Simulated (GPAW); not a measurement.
# Core-hole calculation of the Mo L₃ edge in Si2Mo (I4/mmm)

What does one-electron theory with a core hole give for the Mo L₃ edge of Si2Mo (I4/mmm)?

Program: GPAW 26.7.0. Level of theory: X-ray absorption from dipole matrix elements to empty bands, plane-wave PAW PBE. Results are calculated unless marked as measured.

The database entry behind the starting cell is an old determination (1927), so it need not match the best structure at ambient conditions.

## Step 1: The structure

It takes space group I4/mmm (No. 139, tetragonal). Conventional cell: a = 3.200 Å, b = 3.200 Å, c = 7.861 Å, α = 90.00°, β = 90.00°, γ = 90.00°. Mo has 10 Si at 2.62 Å nearest. Nearest to Si lie 5 Si at 2.61 to 2.63 Å and 5 Mo at 2.62 Å. Farther neighbours are not listed.

As a file:

```cif
data_structure
_symmetry_space_group_name_H-M 'P 1'
_symmetry_Int_Tables_number 1
_cell_length_a 4.5353
_cell_length_b 4.5353
_cell_length_c 4.5353
_cell_angle_alpha 138.684
_cell_angle_beta 138.684
_cell_angle_gamma 59.857
_cell_volume 40.25
loop_
_atom_site_label
_atom_site_type_symbol
_atom_site_fract_x
_atom_site_fract_y
_atom_site_fract_z
_atom_site_occupancy
Mo1 Mo 0.00000 0.00000 0.00000 1
Si2 Si 0.66700 0.66700 0.00000 1
Si3 Si 0.33300 0.33300 0.00000 1
```

## Step 2: Ground state of the crystal

A plain self-consistent run shows whether there is a gap, which decides the set-up of the core-hole run.

Input file scf.py:

```python
import numpy as np
from ase import Atoms
from ase.parallel import parprint, paropen
from gpaw import GPAW, PW, FermiDirac, Mixer, MixerDif, setup_paths
from gpaw.test import gen
setup_paths.insert(0, '.')
gen('Mo', name='nch2p', xcname='PBE', corehole=(2, 1, 0), write_xml=True)
from gpaw.mpi import world
world.barrier()

atoms = Atoms('MoSi2',
    cell=[[-1.6, 1.6, 3.9305],
     [1.6, -1.6, 3.9305],
     [1.6, 1.6, -3.9305]],
    scaled_positions=[[0, 0, 0],
     [0.667, 0.667, 0],
     [0.333, 0.333, 0]],
    pbc=True)
atoms.calc = calc = GPAW(legacy_gpaw=True, mode=PW(430, force_complex_dtype=True), xc='PBE', setups={0: 'nch2p'},
    kpts={'size': (11, 11, 11), 'gamma': True}, occupations=FermiDirac(0.05),
    charge=0, mixer=Mixer(0.1, 5, 50), maxiter=150,
    convergence={'density': 0.0001, 'eigenstates': 1e-6}, txt='scf.txt')
energy = atoms.get_potential_energy() + calc.get_reference_energy()
ef = calc.get_fermi_level()
out = dict(energy=energy, fermi=ef, forces=atoms.get_forces().tolist())
parprint(f'all-electron energy {energy:.4f} eV, Fermi level {ef:.4f} eV')
ev = np.array([[calc.get_eigenvalues(k, s) for k in range(len(calc.get_ibz_k_points()))] for s in range(calc.get_number_of_spins())])
out['homo'], out['lumo'], out['counts'] = ev[ev < ef].max(), ev[ev > ef].min(), sorted(set((ev < ef).sum((0, 2)).tolist()))
out['filled'] = (ev[:, 0] < ef).sum(1).tolist()
import json
with paropen('out.json', 'w') as f:
    json.dump(out, f)
```

Run with:

```sh
OMP_NUM_THREADS=1 mpirun -n 4 gpaw python scf.py
```

Numbers of over 12 decimals in the logs are rounded to 6 here.

The program printed:

```text
Input parameters:
  convergence: {density: 0.0001,
                eigenstates: 1e-06}
  kpts: {gamma: True,
         size: (11, 11, 11)}
  maxiter: 150
  mixer: {backend: pulay,
          beta: 0.1,
          method: separate,
          nmaxold: 5,
          weight: 50}
  mode: {ecut: 430.0,
         force_complex_dtype: True,
         name: pw}
  occupations: {fixmagmom: False,
                name: fermi-dirac,
                width: 0.05}
  setups: {0: nch2p}
  xc: PBE

Initialize ...

[... PAW data sets ...]

Reference energy: -125906.762241  # eV

Spin-paired calculation

[... convergence settings ...]
Symmetries present (total): 16
  [... symmetry matrices ...]

1331 k-points: 11 x 11 x 11 Monkhorst-Pack grid
126 k-points in the irreducible part of the Brillouin zone
       k-points in crystal coordinates                weights
   0:     0.00000000    0.00000000    0.00000000          1/1331
   1:     0.09090909   -0.09090909    0.00000000          4/1331
   2:     0.09090909   -0.09090909    0.09090909          4/1331
   3:     0.09090909    0.00000000    0.00000000          8/1331
   4:     0.09090909    0.09090909   -0.09090909          2/1331
   5:     0.18181818   -0.18181818    0.00000000          4/1331
   6:     0.18181818   -0.18181818    0.09090909          8/1331
   7:     0.18181818   -0.18181818    0.18181818          4/1331
   8:     0.18181818   -0.09090909    0.00000000         16/1331
   9:     0.18181818   -0.09090909    0.09090909          8/1331
          ...
 125:     0.45454545    0.45454545    0.45454545          8/1331

Wave functions: Plane wave expansion
  Cutoff energy: 430.000 eV
  Number of coefficients (min, max): 804, 849
  Pulay-stress correction: 0.000000 eV/Ang^3 (de/decut=0.000000)
  Using FFTW library
  Wavefunction extrapolation:
    Improved wavefunction reuse through dual PAW basis

Occupation numbers: Fermi-Dirac:
  width: 0.0500  # eV

Eigensolver
   Davidson(niter=2)

Densities:
  Coarse grid: 24*24*24 grid
  Fine grid: 48*48*48 grid
  Total Charge: 0.000000

Density mixing:
  Method: separate
  Backend: pulay
  Linear mixing parameter: 0.1
  old densities: 5
  Width of damping distribution: 1.1
  Damping of long wavelength oscillations: 50

[... Hamiltonian set-up ...]
Number of atoms: 3
Number of atomic orbitals: 21
Number of bands in calculation: 18
Number of valence electrons: 22
Bands to converge: occupied

... initialized

Initializing position-dependent things.

Density initialized from atomic densities
Creating initial wave functions:
  18 bands from LCAO basis set

       Si

       Si

       Mo

Atomic positions and initial magnetic moments

Positions:
   0 Mo     0.000000    0.000000    0.000000    ( 0.0000,  0.0000,  0.0000)
   1 Si    -0.000000    0.000000    5.243287    ( 0.0000,  0.0000,  0.0000)
   2 Si     0.000000   -0.000000    2.617713    ( 0.0000,  0.0000,  0.0000)

Unit cell:
           periodic     x           y           z      points  spacing
  1. axis:    yes   -1.600000    1.600000    3.930500    24     0.1235
  2. axis:    yes    1.600000   -1.600000    3.930500    24     0.1235
  3. axis:    yes    1.600000    1.600000   -3.930500    24     0.0943

  Lengths:   4.535287   4.535287   4.535287
  Angles:  138.683989 138.683989  59.857036

Effective grid spacing dv^(1/3) = 0.1428

iter:   1   -24.459696
iter:   2   -23.971676   -0.98  -1.11
iter:   3   -23.547251   -1.32  -1.18
iter:   4   -23.644307   -2.01  -1.32
iter:   5   -23.512930   -1.58  -1.36
iter:   6   -23.497799   -3.05  -2.13
iter:   7   -23.497929   -3.57  -2.50
iter:   8   -23.498442c  -3.66  -2.58
iter:   9   -23.497563c  -4.29  -2.83
iter:  10   -23.497561c  -5.25  -3.55
iter:  11   -23.497558c  -6.99c -3.88
iter:  12   -23.497558c  -7.25c -3.93
iter:  13   -23.497557c  -7.34c -4.33c

Converged after 13 iterations.

Dipole moment: (0.000000, -0.000000, 0.000000) |e|*Ang

Energy contributions relative to reference atoms: (reference = -125906.762241)

Kinetic:         +1.222794
Potential:       -1.814472
External:        +0.000000
XC:             -22.619977
Entropy (-ST):   -0.002933
Local:           -0.284434
SIC:             +0.000000
--------------------------
Free energy:    -23.499023
Extrapolated:   -23.497557

Showing only first 2 kpts
 Kpt  Band  Eigenvalues  Occupancy
  0     9      9.48223    2.00000
  0    10     12.53336    0.00038
  0    11     15.20656    0.00000
  0    12     15.75927    0.00000

  1     9     10.22903    2.00000
  1    10     11.66271    1.99971
  1    11     14.57429    0.00000
  1    12     15.48221    0.00000

Fermi level: 12.10437

No gap
No difference between direct/indirect transitions

Forces in eV/Ang:
  0 Mo    0.00000    0.00000    0.00000
  1 Si   -0.00000   -0.00000   -0.26214
  2 Si   -0.00000    0.00000    0.26214
Scalar-relativistic atomic PBE calculation for Mo (Molybdenum, Z=42)
Core hole in 2p state (2p occupation: 6.0)
750 radial gridpoints.
|------------------------------------------------|
|------------------------------------------------|
[... the atom generator's iteration count ...]

Energy contributions:
-------------------------
Kinetic:    +4170.986762
XC:          -123.440067
Potential:  -8094.899286
-------------------------
Total:      -4047.352591

state      eigenvalue         ekin         rmax
-----------------------------------------------
1s^2.0 :  -727.913409   923.883297        0.023
2s^2.0 :  -102.830121   186.951624        0.130
2p^6.0 :   -91.979552   179.937345        0.104
3s^2.0 :   -17.503128    49.305791        0.384
3p^6.0 :   -13.938035    45.590070        0.377
3d^10.0:    -8.121184    40.160970        0.323
4s^2.0 :    -2.363253    11.014222        0.989
4p^6.0 :    -1.414509     8.855203        1.072
4d^5.0 :    -0.137943     3.934393        1.383
5s^1.0 :    -0.150085     1.099519        2.948
5p^0.0 :    -0.038372     0.455888        4.116
-----------------------------------------------
(units: Bohr and Hartree)

Generating PAW setup
Kinetic energy of the core from tauc = 4155.145834656084
Cutoffs:
rc(s)=2.340
rc(p)=2.450
rc(d)=2.450
rc(vbar)=2.340
rc(comp)=2.270
rc(nct)=2.450

Kinetic energy of the core states: 4075.055618
Charge: 0.0
Core electrons: 28.0
Valence electrons: 14.0
Pseudo-core charge: 0.000407
Shape function alpha=1.941
Pseudo-electron charge 7.296005
state    eigenvalue         norm
--------------------------------
4s(2) :    -2.363253     0.496925
5s(1) :    -0.150085     0.978120
4p(6) :    -1.414509     0.335875
5p(0) :    -0.038372     0.985136
4d(5) :    -0.137943     0.661676
*d    :     0.862057
--------------------------------

Diagonalizing with gridspacing h=0.050

state   all-electron     PAW
-------------------------------
4s:      -2.363253    -2.363925
4p:      -1.414509    -1.415820
4d:      -0.137943    -0.139490
*f:                    0.064731
-------------------------------
all-electron energy -125930.2598 eV, Fermi level 12.1044 eV
```

Elapsed: 12 s, on 4 MPI ranks of Intel Xeon 6975P-C (Granite Rapids), shared host; peak memory 0.2 GiB; 48 s of CPU time.

The mesh shows no gap, so the system is treated as a metal and the core electron is put at the Fermi level (neutral cell).

## Step 3: Spectrum without a core hole, Mo atom 1

Without a hole the spectrum is the empty density of states of the right symmetry on the absorber, weighted by matrix elements. It needs only the small cell and serves as the baseline. The data set with a hole of occupation 0 only carries the core orbital.

The absorber has 10 Si at 2.62 Å and 4 Mo at 3.20 Å (14-fold, site symmetry 4/mmm).

Input file xas.py:

```python
import numpy as np
from ase import Atoms
from ase.parallel import parprint, paropen
from gpaw import GPAW, PW, FermiDirac, Mixer, MixerDif, setup_paths
from gpaw.test import gen
setup_paths.insert(0, '.')
gen('Mo', name='nch2p', xcname='PBE', corehole=(2, 1, 0), write_xml=True)
from gpaw.mpi import world
world.barrier()

atoms = Atoms('MoSi2',
    cell=[[-1.6, 1.6, 3.9305],
     [1.6, -1.6, 3.9305],
     [1.6, 1.6, -3.9305]],
    scaled_positions=[[0, 0, 0],
     [0.667, 0.667, 0],
     [0.333, 0.333, 0]],
    pbc=True)
atoms.calc = calc = GPAW(legacy_gpaw=True, mode=PW(430, force_complex_dtype=True), xc='PBE', setups={0: 'nch2p'},
    kpts={'size': (15, 15, 15), 'gamma': True}, occupations=FermiDirac(0.1),
    charge=0, mixer=Mixer(0.1, 5, 50), maxiter=150,
    convergence={'density': 0.0001, 'eigenstates': 1e-6}, txt='scf.txt')
energy = atoms.get_potential_energy() + calc.get_reference_energy()
ef = calc.get_fermi_level()
out = dict(energy=energy, fermi=ef, forces=atoms.get_forces().tolist())
parprint(f'all-electron energy {energy:.4f} eV, Fermi level {ef:.4f} eV')
ev = np.array([[calc.get_eigenvalues(k, s) for k in range(len(calc.get_ibz_k_points()))] for s in range(calc.get_number_of_spins())])
out['homo'], out['lumo'], out['counts'] = ev[ev < ef].max(), ev[ev > ef].min(), sorted(set((ev < ef).sum((0, 2)).tolist()))
out['filled'] = (ev[:, 0] < ef).sum(1).tolist()

from ase.units import Ha
from gpaw.xas import dipole_matrix_elements
nb = int(calc.get_number_of_electrons() / 2) + 32
top = nb
nscf = calc.fixed_density(kpts={'size': (11, 11, 11), 'gamma': True},
    convergence={'eigenstates': 1.0}, txt='nscf.txt')
nscf.diagonalize_full_hamiltonian(nbands=nb)
cell = atoms.cell.array
ops = [cell.T @ U.T @ np.linalg.inv(cell.T) for U in nscf.wfs.kd.symmetry.op_scc]
E = np.arange(-25, 34, 0.1)
fwhm = np.interp(E, [4, 25], [1.78, 3.5])
Y, X, zero, highest = 0, 0, 1e9, 1e9
for spin in range(nscf.get_number_of_spins()):
    wfs = nscf.wfs
    mine = wfs.bd.get_slice()  # this rank's bands
    A = dipole_matrix_elements(wfs.setups[0])
    eps = np.zeros((wfs.kd.nibzkpts, nb))
    d = np.zeros((3, A.shape[1], wfs.kd.nibzkpts, nb), complex)
    for kpt in wfs.kpt_u:
        if kpt.s == spin and 0 in kpt.P_ani:
            eps[kpt.k, mine] = kpt.eps_n * Ha
            d[:, :, kpt.k, mine] = (kpt.weight * wfs.nspins / 2) ** 0.5 * np.inner(A, kpt.P_ani[0])
    world.sum(eps)
    world.sum(d)
    T = np.einsum('amkn,bmkn->abkn', d, d.conj()).real
    T = sum(np.einsum('ai,ijkn,bj->abkn', R, T, R) for R in ops) / len(ops)
    empty = eps > ef
    zero, highest = min(zero, eps[empty].min()), min(highest, eps[:, top - 1].min())
    lines = [(eps, T, empty)] if spin == 0 else lines + [(eps, T, empty)]
for eps, T, empty in lines:
    f = np.einsum('aakn->akn', T).reshape(3, -1)
    x = eps.ravel() - zero
    w = np.interp(x, E, fwhm) / 2.35482
    g = np.exp(-0.5 * ((E[:, None] - x) / w) ** 2) / (w * (2 * np.pi) ** 0.5)
    Y = Y + (f * empty.ravel()) @ g.T
    X = X + (f * ~empty.ravel()) @ g.T
out.update(E=E.round(2).tolist(), xas=Y.tolist(), xes=X.tolist(), zero=zero, valid=highest - zero, nk=len(eps), nb=nb)
for i in range(0, len(E), 10):
    parprint(f'{E[i]:7.2f}', *(f'{v:10.3e}' for v in Y[:, i]))
import json
with paropen('out.json', 'w') as f:
    json.dump(out, f)
```

Run with:

```sh
OMP_NUM_THREADS=1 mpirun -n 4 gpaw python xas.py
```

The program printed:

```text
Input parameters:
  convergence: {density: 0.0001,
                eigenstates: 1e-06}
  kpts: {gamma: True,
         size: (15, 15, 15)}
  maxiter: 150
  mixer: {backend: pulay,
          beta: 0.1,
          method: separate,
          nmaxold: 5,
          weight: 50}
  mode: {ecut: 430.0,
         force_complex_dtype: True,
         name: pw}
  occupations: {fixmagmom: False,
                name: fermi-dirac,
[...]
*d    :     0.862057
--------------------------------

Diagonalizing with gridspacing h=0.050

state   all-electron     PAW
-------------------------------
4s:      -2.363253    -2.363925
4p:      -1.414509    -1.415820
4d:      -0.137943    -0.139490
*f:                    0.064731
-------------------------------
all-electron energy -125930.2602 eV, Fermi level 12.1124 eV
[...]
32.00  7.344e-06  7.344e-06  8.908e-06
  33.00  7.158e-06  7.158e-06  8.915e-06
[key lines of the parts left out:]
Converged after 13 iterations.
Dipole moment: (0.000000, -0.000000, 0.000000) |e|*Ang
Free energy:    -23.503398
Fermi level: 12.11238
```

Elapsed: 50 s, on 4 MPI ranks; peak memory 0.32 GiB.

The Mo L₃ spectrum, Mo atom 1, no core hole (energy from the lowest empty level; intensity scaled to a mean of 1 over the first 20 eV; polarised curves are means over the symmetry-equivalent atoms):

| E (eV) | isotropic | ε ⊥ c | ε ∥ c |
| --- | --- | --- | --- |
| -2.0 | 0.00 | 0.00 | 0.00 |
| -1.4 | 0.02 | 0.02 | 0.02 |
| -0.8 | 0.10 | 0.11 | 0.08 |
| -0.2 | 0.34 | 0.37 | 0.29 |
| 0.4 | 0.80 | 0.86 | 0.70 |
| 1.0 | 1.51 | 1.60 | 1.34 |
| 1.6 | 2.26 | 2.36 | 2.06 |
| 2.2 | 2.60 | 2.67 | 2.48 |
| 2.8 | 2.45 | 2.46 | 2.44 |
| 3.4 | 2.21 | 2.17 | 2.30 |
| 4.0 | 2.01 | 1.92 | 2.20 |
| 4.6 | 1.75 | 1.65 | 1.94 |
| 5.2 | 1.48 | 1.43 | 1.56 |
| 5.8 | 1.30 | 1.31 | 1.26 |
| 6.4 | 1.16 | 1.19 | 1.10 |
| 7.0 | 1.03 | 1.04 | 1.02 |
| 7.6 | 0.92 | 0.90 | 0.97 |
| 8.2 | 0.84 | 0.80 | 0.93 |
| 8.8 | 0.79 | 0.74 | 0.88 |
| 9.4 | 0.74 | 0.70 | 0.82 |
| 10.0 | 0.69 | 0.67 | 0.74 |
| 10.6 | 0.65 | 0.64 | 0.67 |
| 11.2 | 0.61 | 0.62 | 0.60 |
| 11.8 | 0.60 | 0.62 | 0.55 |
| 12.4 | 0.60 | 0.64 | 0.53 |
| 13.0 | 0.61 | 0.65 | 0.53 |
| 13.6 | 0.60 | 0.63 | 0.54 |
| 14.2 | 0.55 | 0.56 | 0.52 |
| 14.8 | 0.48 | 0.48 | 0.49 |
| 15.4 | 0.44 | 0.42 | 0.47 |
| 16.0 | 0.42 | 0.39 | 0.48 |
| 16.6 | 0.43 | 0.40 | 0.50 |
| 17.2 | 0.45 | 0.42 | 0.52 |
| 17.8 | 0.48 | 0.45 | 0.52 |
| 18.4 | 0.50 | 0.50 | 0.51 |
| 19.0 | 0.52 | 0.54 | 0.49 |
| 19.6 | 0.53 | 0.56 | 0.46 |
| 20.2 | 0.52 | 0.56 | 0.44 |
| 20.8 | 0.49 | 0.53 | 0.43 |
| 21.4 | 0.46 | 0.48 | 0.41 |
| 22.0 | 0.42 | 0.44 | 0.39 |
| 22.6 | 0.39 | 0.40 | 0.36 |
| 23.2 | 0.37 | 0.38 | 0.34 |
| 23.8 | 0.35 | 0.37 | 0.32 |
| 24.4 | 0.34 | 0.36 | 0.31 |
| 25.0 | 0.33 | 0.35 | 0.30 |
| 25.6 | 0.33 | 0.34 | 0.30 |
| 26.2 | 0.32 | 0.33 | 0.30 |
| 26.8 | 0.32 | 0.33 | 0.31 |
| 27.4 | 0.33 | 0.34 | 0.32 |
| 28.0 | 0.34 | 0.34 | 0.34 |
| 28.6 | 0.36 | 0.36 | 0.36 |
| 29.2 | 0.38 | 0.38 | 0.39 |
| 29.8 | 0.41 | 0.40 | 0.43 |
| 30.4 | 0.43 | 0.42 | 0.46 |
| 31.0 | 0.46 | 0.43 | 0.50 |
| 31.6 | 0.47 | 0.45 | 0.53 |

Main maxima below 30 eV (height): 2.2 eV (2.60) and 19.6 eV (0.53). At an L edge the dipole rule selects empty d (and weakly s) states on the absorber, and the strong line at the onset measures the empty part of its d band.

The same matrix elements for filled bands give the Mo L₃ emission of Mo atom 1 (ground-state approximation; energy from the lowest empty level, largest value 1):

| E (eV) | emission |
| --- | --- |
| -24.00 | 0.00 |
| -23.25 | 0.00 |
| -22.50 | 0.00 |
| -21.75 | 0.00 |
| -21.00 | 0.00 |
| -20.25 | 0.00 |
| -19.50 | 0.00 |
| -18.75 | 0.00 |
| -18.00 | 0.00 |
| -17.25 | 0.00 |
| -16.50 | 0.00 |
| -15.75 | 0.00 |
| -15.00 | 0.00 |
| -14.25 | 0.00 |
| -13.50 | 0.00 |
| -12.75 | 0.00 |
| -12.00 | 0.00 |
| -11.25 | 0.01 |
| -10.50 | 0.01 |
| -9.75 | 0.02 |
| -9.00 | 0.04 |
| -8.25 | 0.05 |
| -7.50 | 0.05 |
| -6.75 | 0.07 |
| -6.00 | 0.10 |
| -5.25 | 0.13 |
| -4.50 | 0.21 |
| -3.75 | 0.43 |
| -3.00 | 0.79 |
| -2.25 | 1.00 |
| -1.50 | 0.82 |
| -0.75 | 0.51 |
| 0.00 | 0.23 |
| 0.75 | 0.06 |
| 1.50 | 0.01 |
| 2.25 | 0.00 |
| 3.00 | 0.00 |

Emission maxima: -2.2 eV (1.00).

## Step 4: Reference energy of the supercell

The photon energy needs a difference of total energies, so the cell and mesh of the coming hole run are first run without a hole.

scf.py: that of step 2 with these lines changed.

```diff
@@ -10,12 +10,24 @@
 
-atoms = Atoms('MoSi2',
-    cell=[[-1.6, 1.6, 3.9305],
-     [1.6, -1.6, 3.9305],
-     [1.6, 1.6, -3.9305]],
+atoms = Atoms('Mo5Si10',
+    cell=[[1.6, 4.8, -3.9305],
+     [4.8, -1.6, -3.9305],
+     [-1.6, -4.8, -3.9305]],
     scaled_positions=[[0, 0, 0],
-     [0.667, 0.667, 0],
-     [0.333, 0.333, 0]],
+     [0.2, 0.4, 0.4],
+     [0.6, 0.2, 0.2],
+     [0.4, 0.8, 0.8],
+     [0.8, 0.6, 0.6],
+     [0.333, 0, 0.333],
+     [0.533, 0.4, 0.733],
+     [0.933, 0.2, 0.533],
+     [0.733, 0.8, 0.133],
+     [0.133, 0.6, 0.933],
+     [0.667, 0, 0.667],
+     [0.867, 0.4, 0.067],
+     [0.267, 0.2, 0.867],
+     [0.067, 0.8, 0.467],
+     [0.467, 0.6, 0.267]],
     pbc=True)
 atoms.calc = calc = GPAW(legacy_gpaw=True, mode=PW(430, force_complex_dtype=True), xc='PBE', setups={0: 'nch2p'},
-    kpts={'size': (11, 11, 11), 'gamma': True}, occupations=FermiDirac(0.05),
+    kpts={'size': (5, 5, 5), 'gamma': True}, occupations=FermiDirac(0.1),
     charge=0, mixer=Mixer(0.1, 5, 50), maxiter=150,
```

Run with:

```sh
OMP_NUM_THREADS=1 mpirun -n 4 gpaw python scf.py
```

The program printed:

```text
Input parameters:
  convergence: {density: 0.0001,
                eigenstates: 1e-06}
  kpts: {gamma: True,
         size: (5, 5, 5)}
  maxiter: 150
  mixer: {backend: pulay,
          beta: 0.1,
          method: separate,
          nmaxold: 5,
          weight: 50}
  mode: {ecut: 430.0,
         force_complex_dtype: True,
         name: pw}
  occupations: {fixmagmom: False,
                name: fermi-dirac,
[...]
5s(1) :    -0.150085     0.978120
4p(6) :    -1.414509     0.335875
5p(0) :    -0.038372     0.985136
4d(5) :    -0.137943     0.661676
*d    :     0.862057
--------------------------------

Diagonalizing with gridspacing h=0.050

state   all-electron     PAW
-------------------------------
4s:      -2.363253    -2.363925
4p:      -1.414509    -1.415820
4d:      -0.137943    -0.139490
*f:                    0.064731
-------------------------------
all-electron energy -629651.2981 eV, Fermi level 12.1339 eV
[key lines of the parts left out:]
Converged after 18 iterations.
Dipole moment: (0.000000, 0.000000, 0.000000) |e|*Ang
Free energy:   -117.518805
Fermi level: 12.13394
```

It took 32 s on 4 MPI ranks; peak memory 0.32 GiB.

Reference energy: -629651.298 eV with the cores included.

(Part 1 of 3 ends here.)

[Banner, clock and machine lines of the logs are left out without a mark of their own.]

[Logs are printed without paths, hosts, clocks, repeated set-up lines and the standing remarks that a program may print on its own settings, such as how far it seeks lower states.]

[Hosts, paths, dates, database ids (printed as entryN), source tags and the programs' standing remarks are cut or masked in the printed files.]

[Lists of maxima count a maximum above −3 eV only where it reaches 4 % of the highest in the window and stands out from its surroundings by 2 % of it (1.5 % where it reaches 55 %); shoulders and weaker maxima are passed over, and of the rest the first, up to two pre-edge ones and the few strongest are named.]
